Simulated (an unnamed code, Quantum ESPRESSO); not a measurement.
## Ta (Im-3m): electron–phonon coupling with Quantum ESPRESSO

What λ does ph.x give for Ta (Im-3m), and how does it hang on the broadening?

Program: the unnamed code and Quantum ESPRESSO 7.5. Level of theory: DFT PBE, scalar-relativistic, plane waves, PAW; PAW set soft_1, in the first sound run; inputs show where later runs differ. Results are calculated unless marked as measured.

### Step 1. Set-up

The structure is cubic, space group Im-3m (No. 229). The conventional cell has a = 3.303 Å, b = 3.303 Å, c = 3.303 Å, α = 90.00°, β = 90.00°, γ = 90.00°. Nearest to Ta lie 8 Ta at 2.86 Å.

### Step 2. Relaxation

The structure is brought to rest under this functional.

Contents of input.yaml:

```yaml
crystal:
  lattice:
    - [-1.65128, 1.65128, 1.65128]
    - [1.65128, -1.65128, 1.65128]
    - [1.65128, 1.65128, -1.65128]
  atoms:
    - { symbol: Ta, position: [0.0, 0.0, 0.0] }
kpoints:
  mp_grid: { grid: [12, 12, 12] }
hamiltonian:
  xc: pbe
  pseudopotentials: { kind: paw, paw: { folder: soft_1 } }
scf:
  occupations: { method: gaussian, width: 0.1 }
output:
  forces: true
  stress: true
  eigenvalues: true
relax:
  adjacent_minimum: "off"
  f_tol: 0.005
  max_steps: 80
  cell: { stress_tol: 0.05 }
```

Launch:

```bash
$ dft run input.yaml --threads 4 --pin off --max-ram 12288MiB --backend cpu --events-out ev --progress --plain --runs-dir out
```

Numbers of over 12 decimals in the logs are rounded to 6 here.

Output:

```text
[the first part of the log is left out]
  E_local      = -554.377183  (includes V_loc(G=0)·N_el)
  E_nonlocal   = -11.010895
  E_hartree    = 200.224055
  E_xc         = -321.127762
  E_vxc        = -233.480095  (∫ρ·V_xc dr)
  E_paw        = -8304.618929  (= ΣΔE_a)
  E_vpaw       = -103.036893  (= ΣTr[D̂ρ^β])
  E_aug_tail   = 0.000091  (compensation charges beyond the density's cutoff)
  E_ewald      = -1335.476696
  E_smearing   = -0.010106  (= −TS)
  E_closure    = 0.000000  (closes the sum)
  Σ components = -9933.228444   (vs F -9933.228444, Δ=0.00e0)
--- Forces (eV/Å), atoms counted from 1 ---
  atom   1  Ta     0.00000000     0.00000000     0.00000000
  max |Σ_I F_I| component: 2.88e-32 eV/Å
--- Stress (GPa, compression-positive) ---
       -0.001125      -0.000000      -0.000000
       -0.000000      -0.001125      -0.000000
        0.000000       0.000000      -0.001125
  P = ⅓ Tr σ = -0.0011 GPa (-0.011 kbar)
--- Band table (eV; the first three rows and the last of 72) ---
  k-point 0: bands = ["-48.8464", "-14.7876", "-14.7876", "-14.7876", "10.3865", "18.9968", "18.9968", "18.9968", "22.2308", "22.2308", "32.7890"]
  k-point 1: bands = ["-48.8390", "-14.8698", "-14.8131", "-14.7880", "10.6897", "18.8010", "18.9320", "19.2954", "21.9310", "22.2318", "33.0548"]
  k-point 2: bands = ["-48.8190", "-15.0895", "-14.8820", "-14.7892", "11.5277", "18.3121", "18.6244", "20.1702", "21.5584", "22.2699", "33.5109"]
  k-point 71: bands = ["-48.6543", "-15.5806", "-15.5806", "-15.5806", "14.5199", "14.5199", "25.0154", "25.0154", "25.0154", "26.7428", "26.7428"]
--- Relaxed structure (4 steps of the walk, 3 accepted, 1 SCFs on fresh bases) ---
  F+E_penalty+E_count = -9933.22844369 eV   max|allowed force component| = 0.000e0 eV/Å   (the final SCF, on the basis selected at the relaxed cell)
  cell:  # Å, volume = 18.2270 Å³
    - [-1.657876, 1.657876, 1.657876]
    - [1.657876, -1.657876, 1.657876]
    - [1.657876, 1.657876, -1.657876]
  atoms:
    - { symbol: Ta, position: [0.0, 0.0, 0.0] }
```

It took 1.5 s on 4 threads of Arm Neoverse V1, shared host; peak memory 0.28 GiB; 4.9 s of CPU time.

Step by step:

```csv
step,energy less that of the first step (eV),largest force component (eV/Å),pressure (GPa),volume (Å³)
1,0.0000,0.0000,2.23,18.01
2,0.0090,0.0000,-5.47,18.82
3,-0.0014,0.0000,-0.09,18.24
4,-0.0014,0.0000,0.00,18.23
5,-0.0015,0.0000,0.00,18.23
```

The log counts 1 steps on a newly chosen plane-wave basis, not all of them marked here; energy and pressure can jump at such steps. Relaxation step 2 was tried and not accepted.

```csv
"conventional cell, symmetrised",before,after,change
a (Å),3.303,3.316,+0.4 %
b (Å),3.303,3.316,+0.4 %
c (Å),3.303,3.316,+0.4 %
volume (Å³/atom),18.01,18.23,+1.2 %
```

The relaxed structure:

```xyz
1
Lattice="-1.6579 1.6579 1.6579 1.6579 -1.6579 1.6579 1.6579 1.6579 -1.6579" Properties=species:S:1:pos:R:3 pbc="T T T"
Ta    0.0000    0.0000    0.0000
```

This step gave:

| Property | Result |
| --- | --- |
| pressure | -0.001125 GPa |
| volume per atom | 18.23 Å³/atom |
| metallic on mesh | yes |
| gap on the k-mesh | 0 eV |

The largest force is now zero by symmetry and the largest stress component 0.0011 GPa.

### Step 3. Ground state with pw.x

ph.x needs a tightly converged ground state on the same k mesh; the cell is that of the step before.

This step: DFT PBE, scalar-relativistic, plane waves, GBRV ultrasoft pseudopotentials (Quantum ESPRESSO 7.5).

Contents of pw.in:

```
 &control
    calculation='scf',
    prefix='x',
    outdir='./tmp',
    pseudo_dir='./pseudo',
    tprnfor=.true.,
    tstress=.true.,
 /
 &system
    ibrav=0,
    nat=1,
    ntyp=1,
    ecutwfc=45.0,
    ecutrho=360.0,
    occupations='smearing',
    smearing='fd',
    degauss=0.00734986,
    nbnd=14,
 /
 &electrons
    conv_thr=1.0d-11,
    mixing_beta=0.5,
 /
ATOMIC_SPECIES
 Ta    180.9479  Ta.upf
CELL_PARAMETERS angstrom
    -1.657876267    1.657876267    1.657876267
     1.657876267   -1.657876267    1.657876267
     1.657876267    1.657876267   -1.657876267
ATOMIC_POSITIONS crystal
 Ta     0.000000000   0.000000000   0.000000000
K_POINTS automatic
 12 12 12 0 0 0
```

Launch:

```bash
$ OMP_NUM_THREADS=1 mpirun -n 4 pw.x -nk 4 -in pw.in > pw.x.log
```

Output:

```text
Program PWSCF v.7.5

     This program is part of the open-source Quantum ESPRESSO suite
     for quantum simulation of materials; please cite
         "P. Giannozzi et al., J. Phys.:Condens. Matter 21 395502 (2009);
         "P. Giannozzi et al., J. Phys.:Condens. Matter 29 465901 (2017);
         "P. Giannozzi et al., J. Chem. Phys. 152 154105 (2020);
     in publications or presentations arising from this work. More details at

     Message from routine setup:
     using ibrav=0 with symmetry is DISCOURAGED, use correct ibrav instead

     G-vector sticks info
     --------------------
     sticks:   dense  smooth     PW     G-vecs:    dense   smooth      PW
     Sum         801     399    159                14243     5017    1253

     Using Slab Decomposition

     bravais-lattice index     =            0
     lattice parameter (alat)  =       5.4264  a.u.
     unit-cell volume          =     123.0022 (a.u.)^3
     number of atoms/cell      =            1
     number of atomic types    =            1
     number of electrons       =        13.00
     number of Kohn-Sham states=           14
     kinetic-energy cutoff     =      45.0000  Ry
     charge density cutoff     =     360.0000  Ry
     scf convergence threshold =      1.0E-11
     mixing beta               =       0.5000
     number of iterations used =            8  plain     mixing
     Exchange-correlation= SLA  PW   PBE  PBE
                           (   1   4   3   4   0   0   0)

     celldm(1)=   5.426398  celldm(2)=   0.000000  celldm(3)=   0.000000
     celldm(4)=   0.000000  celldm(5)=   0.000000  celldm(6)=   0.000000

     crystal axes: (cart. coord. in units of alat)
               a(1) = (  -0.577350   0.577350   0.577350 )
               a(2) = (   0.577350  -0.577350   0.577350 )
               a(3) = (   0.577350   0.577350  -0.577350 )

     reciprocal axes: (cart. coord. in units 2 pi/alat)
               b(1) = ( -0.000000  0.866025  0.866025 )
               b(2) = (  0.866025 -0.000000  0.866025 )
               b(3) = (  0.866025  0.866025  0.000000 )

     PseudoPot. # 1 for Ta read from file:
     ./pseudo/Ta.upf
     Pseudo is Ultrasoft + core correction, Zval = 13.0
     Using radial grid of  921 points,  7 beta functions with:
                l(1) =   0
                l(2) =   0
                l(3) =   1
                l(4) =   1
                l(5) =   2
                l(6) =   2
                l(7) =   3
     Q(r) pseudized with  6 coefficients,  rinner =    1.300   1.300   1.300
                                                       1.300   1.300   1.300
                                                       1.300

     atomic species   valence    mass     pseudopotential
     Ta               13.00   180.94790     Ta( 1.00)

     48 Sym. Ops., with inversion, found

   Cartesian axes

     site n.     atom                  positions (alat units)
         1        Ta     tau(   1) = (   0.0000000   0.0000000   0.0000000  )

     number of k points=    72  Fermi-Dirac smearing, width (Ry)=  0.0073
                       cart. coord. in units 2pi/alat
        k(    1) = (   0.0000000   0.0000000   0.0000000), wk =   0.0011574
        k(    2) = (   0.0721688   0.0721688   0.0000000), wk =   0.0138889
        k(    3) = (   0.1443376   0.1443376   0.0000000), wk =   0.0138889
        k(    4) = (   0.2165064   0.2165064   0.0000000), wk =   0.0138889
        k(    5) = (   0.2886751   0.2886751   0.0000000), wk =   0.0138889
        k(    6) = (   0.3608439   0.3608439   0.0000000), wk =   0.0138889
        k(    7) = (  -0.4330127  -0.4330127   0.0000000), wk =   0.0069444
        k(    8) = (   0.1443376   0.0721688   0.0721688), wk =   0.0277778
        k(    9) = (   0.2165064   0.1443376   0.0721688), wk =   0.0555556
        k(   10) = (   0.2886751   0.2165064   0.0721688), wk =   0.0555556
        k(   11) = (   0.3608439   0.2886751   0.0721688), wk =   0.0555556
        k(   12) = (   0.4330127   0.3608439   0.0721688), wk =   0.0555556
        k(   13) = (   0.2886751   0.1443376   0.1443376), wk =   0.0277778
        k(   14) = (   0.3608439   0.2165064   0.1443376), wk =   0.0555556
        k(   15) = (   0.4330127   0.2886751   0.1443376), wk =   0.0555556
        k(   16) = (   0.5051815   0.3608439   0.1443376), wk =   0.0277778
[...]
k(   65) = (  -0.7216878  -0.1443376  -0.1443376), wk =   0.0092593
        k(   66) = (  -0.0000000  -0.0000000   0.5773503), wk =   0.0069444
        k(   67) = (   0.0000000  -0.0721688   0.6495191), wk =   0.0277778
        k(   68) = (  -0.8660254  -0.1443376  -0.1443376), wk =   0.0138889
        k(   69) = (  -0.7938566  -0.0721688  -0.1443376), wk =   0.0277778
        k(   70) = (   0.0000000   0.0000000   0.7216878), wk =   0.0069444
        k(   71) = (  -0.8660254  -0.0721688  -0.0721688), wk =   0.0138889
        k(   72) = (  -0.8660254  -0.8660254  -0.8660254), wk =   0.0011574

     Dense  grid:    14243 G-vectors     FFT dimensions: (  36,  36,  36)

     Smooth grid:     5017 G-vectors     FFT dimensions: (  24,  24,  24)

     Initial potential from superposition of free atoms

     starting charge      12.9989, renormalised to      13.0000

     negative rho (up, down):  9.381E-02 0.000E+00
     Starting wfcs are   13 randomized atomic wfcs +    1 random wfcs

     Self-consistent Calculation

     iteration #  1     ecut=    45.00 Ry     beta= 0.50
     Davidson diagonalization with overlap
     ethr =  1.00E-02,  avg # of iterations =  4.2

     Threshold (ethr) on eigenvalues was too large:
     Diagonalizing with lowered threshold

     Davidson diagonalization with overlap
     ethr =  1.87E-04,  avg # of iterations =  1.6

     negative rho (up, down):  9.602E-02 0.000E+00

     total energy              =    -141.88036500 Ry
     estimated scf accuracy    <       0.02468952 Ry

     iteration #  2     ecut=    45.00 Ry     beta= 0.50
     Davidson diagonalization with overlap
     ethr =  1.90E-04,  avg # of iterations =  1.6

     negative rho (up, down):  9.775E-02 0.000E+00

     total energy              =    -141.88257268 Ry
     estimated scf accuracy    <       0.00167943 Ry

     iteration #  3     ecut=    45.00 Ry     beta= 0.50
     Davidson diagonalization with overlap
     ethr =  1.29E-05,  avg # of iterations =  1.9

     negative rho (up, down):  9.881E-02 0.000E+00

     total energy              =    -141.88274855 Ry
     estimated scf accuracy    <       0.00013466 Ry

     iteration #  4     ecut=    45.00 Ry     beta= 0.50
[...]
k =-0.4330-0.4330 0.0000 (   630 PWs)   bands (ev):

   -48.6884 -15.8600 -15.0963 -14.7373  14.0512  16.8732  19.8949  22.2235
    23.2401  26.0727  29.9163  30.0288  34.7191  39.8799

          k = 0.1443 0.0722 0.0722 (   633 PWs)   bands (ev):

   -48.7770 -14.9628 -14.7837 -14.7509  11.3785  18.6560  18.7552  20.0442
    21.6396  22.4522  33.6170  34.4323  34.7690  39.6057

          k = 0.2165 0.1443 0.0722 (   624 PWs)   bands (ev):

   -48.7534 -15.2053 -14.8659 -14.7599  12.3902  18.1243  18.3124  21.2064
    21.4450  22.6535  33.9021  35.0608  35.9458  38.9494

          k = 0.2887 0.2165 0.0722 (   628 PWs)   bands (ev):

   -48.7260 -15.4720 -14.9703 -14.7636  13.4969  17.5718  18.0195  21.6692
    22.8305  22.8830  32.5399  33.9148  37.6079  38.5876

          k = 0.3608 0.2887 0.0722 (   629 PWs)   bands (ev):

   -48.7022 -15.6942 -15.0608 -14.7661  14.1438  17.1616  18.4549  22.0655
    23.0956  24.6491  30.9812  31.8420  36.4744  39.9769

          k = 0.4330 0.3608 0.0722 (   625 PWs)   bands (ev):

   -48.6884 -15.8191 -15.1127 -14.7674  14.2723  16.9451  19.3339  22.1421
    23.3578  26.1074  29.7456  30.6496  34.8152  40.0577

          k = 0.2887 0.1443 0.1443 (   626 PWs)   bands (ev):

   -48.7297 -15.4131 -14.9464 -14.7994  13.4618  17.6674  17.8626  21.3573
    22.6969  23.0099  33.1080  34.7548  36.6311  37.5078

          k = 0.3608 0.2165 0.1443 (   627 PWs)   bands (ev):

   -48.7059 -15.5974 -15.0655 -14.8171  14.4527  17.2360  17.7907  21.6520
    23.1586  24.5403  31.3487  33.6397  35.6977  37.8731

          k = 0.4330 0.2887 0.1443 (   627 PWs)   bands (ev):

   -48.6884 -15.7212 -15.1654 -14.8245  14.8482  17.0520  18.2963  22.0011
    23.2797  26.3413  29.5551  32.0936  34.6612  39.5031

          k = 0.5052 0.3608 0.1443 (   622 PWs)   bands (ev):

   -48.6820 -15.7643 -15.2035 -14.8268  14.8827  16.9943  18.7226  22.0213
    23.5135  27.2472  28.5894  31.5131  34.2071  39.8252

          k = 0.4330 0.2165 0.2165 (   625 PWs)   bands (ev):

[...]
k =-0.0000-0.0000 0.1443 (   631 PWs)   bands (ev):

[...]
k = 0.0000-0.0722 0.2165 (   631 PWs)   bands (ev):

[...]
k = 0.0000-0.1443 0.2887 (   624 PWs)   bands (ev):

[...]
k = 0.0722-0.0722 0.2887 (   622 PWs)   bands (ev):

[...]
k =-0.0000-0.2165 0.3608 (   627 PWs)   bands (ev):

[...]
k = 0.0722-0.1443 0.3608 (   626 PWs)   bands (ev):

[...]
k = 0.0000-0.2887 0.4330 (   632 PWs)   bands (ev):

[...]
k = 0.0722-0.2165 0.4330 (   626 PWs)   bands (ev):

[...]
k = 0.1443-0.1443 0.4330 (   625 PWs)   bands (ev):

[...]
k =-0.8660-0.3608-0.3608 (   628 PWs)   bands (ev):

[...]
k =-0.7939-0.2887-0.3608 (   624 PWs)   bands (ev):

[...]
k =-0.7217-0.2165-0.3608 (   621 PWs)   bands (ev):

[...]
k =-0.7217-0.2887-0.2887 (   619 PWs)   bands (ev):

[...]
k =-0.6495-0.2165-0.2887 (   625 PWs)   bands (ev):

[...]
k = 0.2887 0.2887 0.2887 (   619 PWs)   bands (ev):

[...]
k = 0.3608 0.3608 0.2887 (   626 PWs)   bands (ev):

[...]
k = 0.4330 0.4330 0.2887 (   634 PWs)   bands (ev):

[...]
k = 0.0000 0.0000 0.2887 (   615 PWs)   bands (ev):

[...]
k = 0.4330 0.3608 0.3608 (   633 PWs)   bands (ev):

[...]
k = 0.0000-0.0722 0.3608 (   621 PWs)   bands (ev):

[...]
k =-0.0000-0.1443 0.4330 (   628 PWs)   bands (ev):

[...]
k = 0.0722-0.0722 0.4330 (   622 PWs)   bands (ev):

[...]
k = 0.0000-0.2165 0.5052 (   625 PWs)   bands (ev):

[...]
k = 0.0722-0.1443 0.5052 (   625 PWs)   bands (ev):

[...]
k =-0.8660-0.2887-0.2887 (   636 PWs)   bands (ev):

[...]
k =-0.7939-0.2165-0.2887 (   630 PWs)   bands (ev):

[...]
k =-0.7217-0.1443-0.2887 (   625 PWs)   bands (ev):

[...]
k =-0.7217-0.2165-0.2165 (   624 PWs)   bands (ev):

[...]
k = 0.4330 0.4330 0.4330 (   664 PWs)   bands (ev):

[...]
k = 0.0000 0.0000 0.4330 (   619 PWs)   bands (ev):

[...]
k =-0.0000-0.0722 0.5052 (   627 PWs)   bands (ev):

[...]
k = 0.0000-0.1443 0.5774 (   626 PWs)   bands (ev):

[...]
k = 0.0722-0.0722 0.5774 (   627 PWs)   bands (ev):

[...]
k =-0.8660-0.2165-0.2165 (   636 PWs)   bands (ev):

[...]
k =-0.7939-0.1443-0.2165 (   630 PWs)   bands (ev):

[...]
k =-0.7217-0.1443-0.1443 (   643 PWs)   bands (ev):

   -48.6353 -15.5469 -15.5469 -15.1859  15.7275  15.7275  19.1321  23.3069
[...]
k =-0.0000-0.0000 0.5774 (   623 PWs)   bands (ev):

   -48.6497 -15.4793 -15.3171 -15.3171  15.6249  15.9344  20.9131  20.9131
[...]
k = 0.0000-0.0722 0.6495 (   636 PWs)   bands (ev):

   -48.6334 -15.5616 -15.3902 -15.3400  15.4206  15.5594  21.3126  21.3426
[...]
k =-0.8660-0.1443-0.1443 (   640 PWs)   bands (ev):

   -48.6275 -15.6066 -15.4167 -15.3326  15.2450  15.4995  21.3377  21.3433
    25.3483  26.6871  28.5580  30.4361  37.1333  39.4375

          k =-0.7939-0.0722-0.1443 (   639 PWs)   bands (ev):

   -48.6227 -15.5616 -15.4870 -15.3550  15.1646  15.2519  21.2314  23.0705
    24.3894  26.8603  28.9881  29.6042  36.6658  39.9267

          k = 0.0000 0.0000 0.7217 (   642 PWs)   bands (ev):

   -48.6181 -15.5187 -15.4649 -15.4649  14.9708  15.0685  22.9809  22.9809
    24.5175  25.2274  29.6661  29.6661  35.4220  40.1713

          k =-0.8660-0.0722-0.0722 (   642 PWs)   bands (ev):

   -48.6125 -15.5426 -15.4920 -15.4699  14.8196  14.8621  23.4753  23.4879
    25.1860  26.8344  27.7892  28.4541  34.9889  40.5590

          k =-0.8660-0.8660-0.8660 (   610 PWs)   bands (ev):

   -48.6070 -15.5185 -15.5185 -15.5185  14.6441  14.6441  25.1288  25.1288
    25.1288  26.8554  26.8554  26.8554  33.8245  41.1318

     the Fermi energy is    18.3758 ev

!    total energy              =    -141.88275236 Ry
     estimated scf accuracy    <          2.4E-12 Ry
     smearing contrib. (-TS)   =      -0.00364888 Ry
     internal energy E=F+TS    =    -141.87910348 Ry

     The total energy is F=E-TS. E is the sum of the following terms:
     one-electron contribution =     -15.74238604 Ry
     hartree contribution      =      14.27577381 Ry
     xc contribution           =     -42.25676449 Ry
     ewald contribution        =     -98.15572676 Ry

     convergence has been achieved in   8 iterations

     negative rho (up, down):  9.877E-02 0.000E+00

     Forces acting on atoms (cartesian axes, Ry/au):

     atom    1 type  1   force =     0.00000000    0.00000000    0.00000000

     Total force =     0.000000     Total SCF correction =     0.000000

     Computing stress (Cartesian axis) and pressure

     negative rho (up, down):  9.877E-02 0.000E+00
          total   stress  (Ry/bohr**3)                   (kbar)     P=       -5.14
  -0.00003497   0.00000000   0.00000000           -5.14        0.00        0.00
   0.00000000  -0.00003497   0.00000000            0.00       -5.14        0.00
   0.00000000   0.00000000  -0.00003497            0.00        0.00       -5.14

     Writing all to output data dir ./tmp/x.save/ :
     XML data file, charge density, pseudopotentials, collected wavefunctions

   JOB DONE.
```

Numbers from this step:

| Property | Result |
| --- | --- |
| pressure | -0.514 GPa |

With these potentials, mesh and smearing the cell is at -0.51 GPa.

(Part 1 of 5 ends here.)

[Logs are printed without paths, hosts, clocks, repeated set-up lines and the standing remarks that a program may print on its own settings, such as how far it seeks lower states.]

[Hosts, paths, dates, database ids (printed as entryN), source tags and the programs' standing remarks are cut or masked in the printed files.]
